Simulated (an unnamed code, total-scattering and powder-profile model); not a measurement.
# A powder scan of Ca2Cu2Rh

Simulated profile: kinematic lines, pseudo-Voigt shape with a Gaussian part from the instrument and a Lorentzian part 0.9λ/(D cos θ) + 4ε tan θ from the sample; no absorption or asymmetry.

Set-up: neutrons of λ = 1.5402 Å; 10° to 70° in steps of 0.05°; instrument width H² = U tan²θ + V tan θ + W with U = 0.0453, V = -0.078, W = 0.214 deg²; strongest peak 100000 counts, Poisson noise, background 2 % of it at low angle. The phase is pure Ca2Cu2Rh. The structure is made up (other elements in a known structure type) and was relaxed with DFT (PBE) in that symmetry; it need not be stable. Peaks picked from the smoothed scan:

```csv
2θ (°),height,FWHM (°)
20.015,38.2,0.510
22.163,11.6,0.488
26.585,2.4,0.494
33.494,45.4,0.487
35.178,23.7,0.462
36.352,36.1,0.481
40.125,44.8,0.855
40.637,26.5,0.116
41.199,26.2,0.241
42.376,100.0,0.488
45.222,15.6,0.485
49.236,3.1,0.476
51.834,18.8,0.476
54.402,20.0,0.492
58.782,28.1,0.848
62.751,24.8,0.522
63.737,8.4,0.378
67.879,60.4,0.484
68.684,12.0,0.264
```

Picked widths are read at half the prominence, so those of peaks with close neighbours or at the end of the range are artefacts.

**Task.** Index the well-separated peaks and refine the cell.

On orthorhombic axes (1/d² = h²/a² + k²/b² + l²/c²) the peaks free of neighbours at other d are 22.163° = 101, 26.585° = 110, 33.494° = 112, 35.178° = 013, 36.352° = 103, 42.376° = 121, 49.236° = 114, 51.834° = 123. Least squares on the picked positions gives a = 4.4903 Å, b = 5.0315 Å, c = 8.8667 Å, r.m.s. 0.0035° in 2θ. The other picked peaks are weak, overlap or lie at the end of the range, and are left out of the fit.

The simulation used a = 4.4909 Å, b = 5.0315 Å, c = 8.8664 Å in Immm, with crystallites of 100 nm; 29 lines above 0.2 % of the strongest lie in the range and 19 maxima were picked. The fitted edges miss the true ones by up to 0.0007 Å.

All indices obey h+k+l=2n, so the lattice is body-centred (I). The space group sets no further condition on zones or rows. Absences alone leave I222, I2_12_12_1, I2mm, Im2m, Imm2 and Immm; intensities must choose among them.

The run (unnamed code, cell relaxation, PBE, spin-polarised, Ca2Cu2Rh, 5 atoms, k-mesh 8×8×8, cutoff 420 eV) took 82 s on 4 threads of Arm Neoverse V2, shared host.

[Logs are printed without paths, hosts, clocks, repeated set-up lines and the standing remarks that a program may print on its own settings, such as how far it seeks lower states.]

[A formula made up here can match a known compound.]
